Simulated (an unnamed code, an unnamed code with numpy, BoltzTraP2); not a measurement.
# TlCuI2 (invented, started as CuAu-ordered zincblende): electron mobility, acoustic against temperature, fitted and tested on a withheld row

System: TlCuI2 (invented, started as CuAu-ordered zincblende), 1 Cu, 1 Tl and 2 I in the cell, space group P-4m2. Cell as run: a = 4.542, b = 4.542, c = 7.863 Å, angles 90.0, 90.0, 90.0°, 4 atoms. From the study “What limits the mobility in TlCuI2 (invented, started as CuAu-ordered zincblende)”.

Method: DFT PBE, scalar-relativistic, plane waves, PAW (unnamed code). Settings shared by all rows: cutoff 420 eV. The relaxation-time mobilities include in-scattering, computed again from the inputs after a first pass without it. The continuum model cannot tell whether a carrier traps itself on a few atoms, as holes do in many halides and oxides. Two models stand side by side: the polaron model dresses the carrier and counts polar modes alone, while the relaxation-time model keeps the bare mass and adds acoustic and impurity scattering, so their mobilities need not agree. Hellwarth's formula also reads low where kT is well under the phonon energy, by about 3kT/2ħω. These are closed-form models on parabolic, isotropic bands, good for trends.

Models at n = N_ionised = 1e16 cm^-3; no intervalley or optical deformation scattering.

Computed values, one withheld:

| temperature (K) | electron mobility, acoustic (cm²/Vs) |
| --- | --- |
| 100 | 3670 |
| 150 | 2000 |
| 200 | 1300 |
| 300 | 706 |
| 400 | 459 |
| 500 | ? |
| 700 | 198 |

Choose a law, fit it, and give the withheld electron mobility, acoustic (temperature = 500 K).

**Law.** Phonon-limited mobilities often follow a power of the temperature over a limited range, a straight line of ln μ against ln T. Only rows from 200 K up are used. In symbols, ln μ = c0 + c1 ln T, with electron mobility, acoustic in cm²/Vs.

**Fit.** Least squares on 4 rows: the means are 5.88617 for ln T and 6.28677 for ln μ; the sums about the means are Sxx = 0.832076 and Sxy = -1.24956. So c1 = Sxy/Sxx = -1.5017 and c0 = 6.28677 − c1 × 5.88617 = 15.126.

```csv
temperature (K),ln T,ln μ,computed,fit,computed − fit
200,5.2983,7.1701,1300,1299.3,0.7
300,5.7038,6.5596,706,706.7,-0.7
400,5.9915,6.1291,459,458.8,0.2
700,6.5511,5.2883,198,198.0,0.0
```

The exponent is c1 = -1.5, so μ goes as T^-1.5 over this range. This recovers the T^(−3/2) law that the deformation-potential formula has built in.

**Prediction.** At temperature = 500 K, ln T = 6.2146, the fit gives ln μ = 5.7935, so the law predicts 328.2 cm²/Vs. The computed value is 328 cm²/Vs, within one unit of its last digit of the prediction. The row lies between fitted rows, so this is an interpolation.

Measured cost of this study's runs, whether or not they are used above (TlCuI2, 4 atoms), all on 2 threads of Arm Neoverse V2, shared host:

| program | run | level | k-mesh | cutoff | dense mesh | runs | wall time |
| --- | --- | --- | --- | --- | --- | --- | --- |
| unnamed code | SCF | PBE | 4×4×4 | 420 eV | – | 1 | 3.7 s |
| unnamed code | cell relaxation | PBE | 4×4×4 | 420 eV | – | 1 | 47 s |
| unnamed code | cell relaxation | PBE | 6×6×4 | 420 eV | – | 2 | 27 to 34 s each |
| unnamed code | SCF, dense-mesh levels and bands, from a saved state | PBE | 6×6×4 | 420 eV | 14×14×8 | 1 | 58 s |
| unnamed code | SCF and states at listed k-points, from a saved state | PBE | 6×6×4 | 420 eV | – | 1 | 71 s |
| BoltzTraP2 | BoltzTraP2 interpolation and integration | PBE | – | – | 14×14×8 | 1 | 5.1 s |
| unnamed code | relaxation of atoms and states at listed k-points | PBE | 6×6×4 | 420 eV | – | 6 | 18 to 53 s each |
| unnamed code | DFPT phonons | PBE | 6×6×4 | 420 eV | – | 1 | 4.4 min |
| unnamed code | SCF | PBE, spin-orbit | 6×6×4 | 420 eV | – | 1 | 71 s |
| unnamed code | SCF, dense-mesh levels and bands, from a saved state | PBE, spin-orbit | 6×6×4 | 420 eV | 12×12×8 | 1 | 5.9 min |
| unnamed code | SCF and states at listed k-points, from a saved state | PBE, spin-orbit | 6×6×4 | 420 eV | – | 3 | 1.8 to 8.2 min each |
| BoltzTraP2 | BoltzTraP2 interpolation and integration | PBE, spin-orbit | – | – | 12×12×8 | 1 | 3.5 s |

[Launcher and loader lines and one remark on files are left out of these logs.]

[Logs are printed without paths, hosts, clocks, repeated set-up lines and the standing remarks that a program may print on its own settings, such as how far it seeks lower states.]

[Hosts, paths, dates, database ids (printed as entryN), source tags and the programs' standing remarks are cut or masked in the printed files.]
